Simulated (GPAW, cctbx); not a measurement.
# How far are the atoms of HfN from free atoms?

Question: by how much does bonding change the X-ray structure factors of HfN, how firmly does DFT give the change, and what does a routine refinement make of it?

The structure was built from the rock-salt structure type, with a starting volume within about 10 % of a database entry's, and then relaxed; it need not be the stable form. All numbers below are calculated.

## Step 1: Relax the structure

The density hangs on the geometry, so cell and atoms are relaxed first, with the symmetry held. The cutoff is set higher than for the density because stress converges slowly with plane waves.

Settings: GPAW 26.7.0, PBE, 900 eV, 5×5×5 k-points, Fermi–Dirac width 0.05 eV, BFGS to 0.03 eV/Å.

```text
cell
1.0
     0.000000000    2.324948683    2.324948683
     2.324948683    0.000000000    2.324948683
     2.324948683    2.324948683    0.000000000
Hf N
1 1
Direct
0.000000000 0.000000000 0.000000000
0.500000000 0.500000000 0.500000000
```

```console
$ OMP_NUM_THREADS=1 mpirun -n 4 gpaw python run.py > gpaw.log
```

```text
BFGS:    0      -19.264019        1.207558
BFGS:    1      -19.314440        0.755720
BFGS:    2      -19.343957        0.067219
BFGS:    3      -19.344257        0.003600
cell  3.2168 3.2168 3.2168  60.00 60.00 60.00
volume 23.538 A^3, largest force 0.000 eV/A, largest stress 0.05 GPa
```

After 3 steps the volume has changed by -6.4 % and the energy by -0.080 eV; the largest stress left is 0.05 GPa. It took 8.6 s on 4 cores of Arm Neoverse V2 (shared host), peak memory 0.78 GiB.

Relaxed structure: Fm-3m (no. 225), a = 4.5493 Å, b = 4.5493 Å, c = 4.5493 Å, α = 90.00°, β = 90.00°, γ = 90.00°.

| atom | mult. | x | y | z |
| --- | --- | --- | --- | --- |
| Hf1 | 4 | 0 | 0 | 0 |
| N1 | 4 | 1/2 | 0 | 0 |

## Step 2: The all-electron density

X-rays see the whole electron density, so the PAW density is rebuilt with its core regions. Subtracting spherical free atoms from the same code cancels the cores and leaves the deformation density Δρ, the part due to bonding.

Settings: PBE, 550 eV, 7×7×7 k-points, Fermi–Dirac width 0.05 eV; primitive cell of 2 atoms.

```console
$ OMP_NUM_THREADS=1 mpirun -n 4 gpaw python run.py > gpaw.log
```

```text
|iter:   1|       0s |  -20.664201 | +0.09 |       |
|iter:   2|       0s |  -20.151930 | -2.00 | -0.91 |
|iter:   3|       0s |  -18.966799 | -1.00 | -0.97 |
...
|iter:   7|       1s |  -18.980221c| -6.08 | -3.46 |
|iter:   8|       1s |  -18.980222c| -7.08 | -4.00c|
|iter:   9|       1s |  -18.980222c| -8.82c| -5.28c|
```

```text
grid (36, 36, 36)  electrons 79.000  moved by bonding 0.509 e
deformation density beyond 0.5 A of the nuclei: max 0.139, min -0.065 e/A^3
atom        x       y       z   Voronoi charge  moment
Hf1    0.0000  0.0000  0.0000      0.432       0.00
N 2    0.5000  0.5000  0.5000     -0.432       0.00
mean inner potential of superposed free atoms 30.920 V
total magnetic moment 0.000 muB
```

Deformation density in a plane through the shortest contact of the Hf atom at the origin, in 0.01 e/Å³ (clipped at ±99); x from -1.6 to 3.9 Å, y from 2.4 down to -2.4 Å:

```text
 -2  -3   9  13   .   .  12   7  -5  -1   .   .  -2  -5   4  11
 -2  -3   9  12   .   .  11   6  -5  -1   .   .   0  -5   3  10
 -6  -3   3   9  11  10   9   1  -4  -5  -2  -2  -4  -6   0   8
 -3  -3  -1   0   2   2   0  -2  -3  -3  -2  -2  -3  -3  -2  -1
  5  -1  -5  -6  -4  -4  -6  -4   0   6  10  10   8   1  -3  -6
 10   2  -5   0   .  -3  -1  -5   5  10  12   .  11   7  -3  -3
 11   4  -5  -3   .   .  -2  -5   7  12   .   .  14  10  -3  -2
 10   2  -5   0   .  -3  -1  -5   5  10  12   .  10   7  -3  -3
  5  -1  -5  -6  -4  -4  -6  -4   0   6  10  10   8   1  -3  -6
 -3  -3  -1   0   2   2   0  -2  -3  -3  -2  -2  -3  -3  -2  -1
 -6  -3   3   9  11  10   9   1  -4  -6  -2  -2  -4  -6   0   7
 -2  -3   9  12   .   .  11   6  -5  -1   .   .   0  -5   3  10
 -2  -3   9  13   .   .  12   7  -5  -2   .   .  -2  -5   4  11
```

Atoms in or within 0.15 Å of the plane: Hf (2.3, 2.3), Hf (2.3, -2.3), Hf (0.0, 0.0), N (2.3, 0.0), N (0.0, 2.3), N (0.0, -2.3) Å. Dots mark points within about 0.45 Å of a nucleus; large values next to them are atomic features.

N gains most (-0.43 e) and Hf loses most (+0.43 e), as electronegativity suggests. Such charges fall far short of formal ones, since overlapping free atoms already put density on their neighbours. Along the shortest contact from the Hf atom at the map's origin, Hf–N at 2.27 Å, Δρ is 0.00 e/Å³ at the midpoint; the highest value on the line, +0.14, lies at the edge of the range, 0.5 Å from N, and is an atomic rather than a bond feature: little sits at the middle, as in a polar contact, whose build-up shifts to the more electronegative atom. At the midpoints of other shortest contacts it is -0.03 (Hf–Hf, 3.22 Å) e/Å³. Point values carry grid noise of about 0.01 e/Å³. The run needed 9 iterations, 4.4 s.

## Step 3: Structure factors

The Fourier components of Δρ, added to those of the free atoms, give the static X-ray structure factors; the Mott–Bethe relation turns them into the Fourier components V of the potential that fast electrons feel.

```text
static structure factors of the conventional cell: F in electrons, V (Mott-Bethe) in volts
   h  k  l      d  |F| table  |F| free   |F| DFT   change   |V| free  |V| DFT  change %
   1  1  1  2.6265   227.202   227.041   225.663   -1.378    11.069   11.532      4.2
   0  2  0  2.2746   255.058   254.596   255.421    0.825    15.466   15.259     -1.3
   0  2  2  1.6084   225.878   225.395   225.550    0.155    11.411   11.391     -0.2
   1  3  1  1.3717   188.963   188.594   188.874    0.280     6.540    6.515     -0.4
   2  2  2  1.3133   205.553   205.265   205.164   -0.101     9.297    9.306      0.1
   0  4  0  1.1373   190.305   190.104   189.953   -0.152     7.928    7.937      0.1
   1  3  3  1.0437   164.986   164.677   164.737    0.060     5.055    5.052     -0.1
   0  4  2  1.0173   178.310   178.094   177.942   -0.152     6.947    6.955      0.1
   2  4  2  0.9286   168.500   168.221   168.096   -0.125     6.204    6.209      0.1
```

The largest X-ray change is -1.38 e on 111, 0.6 % of |F|. For electrons V goes as (Z − F)/g², so a change of F counts against Z − F, which is small at low angle and wherever the atoms' terms cancel: |V| of 111 moves by +4.2 % (11.07 to 11.53 V) against -0.6 % in |F|. The last three rows change by 0.15 e or less, against 1.38 e at the top: the effect is concentrated at low angle. The tabulated Hartree–Fock atoms differ from the free DFT atoms by up to 0.48 e, so the choice of reference atom matters too.

## Step 4: The functional ladder

The same geometry is run with other functionals, to see whether the bonding signal is larger than the spread between approximations. Free atoms are LDA for LDA and PBE otherwise, meta-GGAs and hybrids keep PBE cores; hybrids take a coarser mesh, so PBE is repeated on it.

```
                run  ΔF 111 (e)  ΔF 020 (e)  ΔF 131 (e)  q(N) (e)  moved (e)     time
                PBE      -1.378      +0.825      +0.280    -0.432      0.509    4.4 s
                LDA      -1.347      +0.802      +0.259    -0.419      0.495    4.1 s
             revPBE      -1.380      +0.833      +0.299    -0.437      0.515    4.4 s
             r2SCAN      -1.425      +0.976      +0.359    -0.464      0.566    6.8 s
        HSE06 4×4×4      -1.534      +0.768      +0.349    -0.484      0.555  6.6 min
          PBE 4×4×4      -1.396      +0.802      +0.285    -0.437      0.511    3.9 s
         PBE 300 eV      -1.038      +0.451      +0.653    -0.392      0.562    3.4 s
         PBE 750 eV      -1.395      +0.846      +0.259    -0.434      0.503    5.4 s
          PBE 3×3×3      -1.392      +0.883      +0.280    -0.437      0.522    3.7 s
PBE 2×2×2 (unsound)      -1.723      +1.036      +0.325    -0.532      0.623    3.5 s
```

At the base's settings ΔF(111) spans -1.425 to -1.347 e, a spread of 6 % of the PBE value; over the three listed reflections the spread is at most 36 %, so the sign holds and the size hangs on the functional. Like for like on the coarse mesh, ΔF(111) goes from -1.396 e (PBE) to -1.534 e (HSE06), at 102 times the time; the mesh alone moves PBE by -0.018 e. The run marked unsound (k-mesh far too coarse) misses ΔF(111) by 0.345 e. The hybrid runs use crystal symmetry and a single coarse mesh, with no separate check of either. Times are from shared hosts.

## Step 5: Refining ordinary atoms against data with bonding

Routine crystallography fits spherical atoms. To see the bias, intensities are simulated from tabulated atoms plus the DFT change ΔF, so that bonding alone can misfit (1470 reflections of the full sphere, merged to the counts below, to 0.4 Å, 1 % proportional noise plus counting noise, assumed isotropic U as listed, Δρ smeared by the mean U) and refined with cctbx over different ranges.

| range | data | R1 | GooF | U Hf1 (true 0.0033) | U N1 (true 0.007) | largest shift (Å) | Δρ max, min (e/Å³) |
| --- | --- | --- | --- | --- | --- | --- | --- |
| all data | 59 | 0.0018 | 1.03 | 0.0033 | 0.0070 | 0.0000 | 0.31, -0.23 |
| low resolution, d > 0.84 | 11 | 0.0022 | 1.36 | 0.0033 | 0.0071 | 0.0000 | 0.23, -0.09 |
| high order, d < 0.75 | 44 | 0.0015 | 0.98 | 0.0033 | 0.0070 | 0.0000 | 0.24, -0.25 |
| occupancies free, d > 0.7 | 16 | 0.0016 | 1.02 | 0.0033 | 0.0087 | 0.0000 | 0.12, -0.11 |

With all data GooF is 1.03, so at this noise the bonding hardly shows; the top residual peak, near noise level, lies 0.59 Å from N and 1.69 Å from Hf. No U is off by more than 3 s.u. at low resolution. Symmetry fixes every coordinate, so the shifts are zero by construction. With Hf1 held at 1 and the scale free, the other occupancies refine to N1 1.038(0.019), within three s.u. of full.

## Step 6: Answer

Bonding moves 0.51 e in the primitive cell of HfN and changes the structure factors of the conventional cell in the table above by at most 1.38 e (111, 0.6 %). The shortest bond, Hf–N, has Δρ = 0.00 e/Å³ at its midpoint, low for a shared bond; with the charge transfer this is a polar contact. At the base's settings ΔF(111) spans -1.425 to -1.347 e, a spread of 6 % of the PBE value; over the three listed reflections the spread is at most 36 %, so the sign holds and the size hangs on the functional. With all data GooF is 1.03, so at this noise the bonding hardly shows. Limits: static density, frozen cores, no spin–orbit coupling.

[Outputs are excerpts: Python notices, other lines and further rows are left out; steps that failed or that the build refused (PBEsol, TPSS) are not shown.]

[Logs are printed without paths, hosts, clocks, repeated set-up lines and the standing remarks that a program may print on its own settings, such as how far it seeks lower states.]
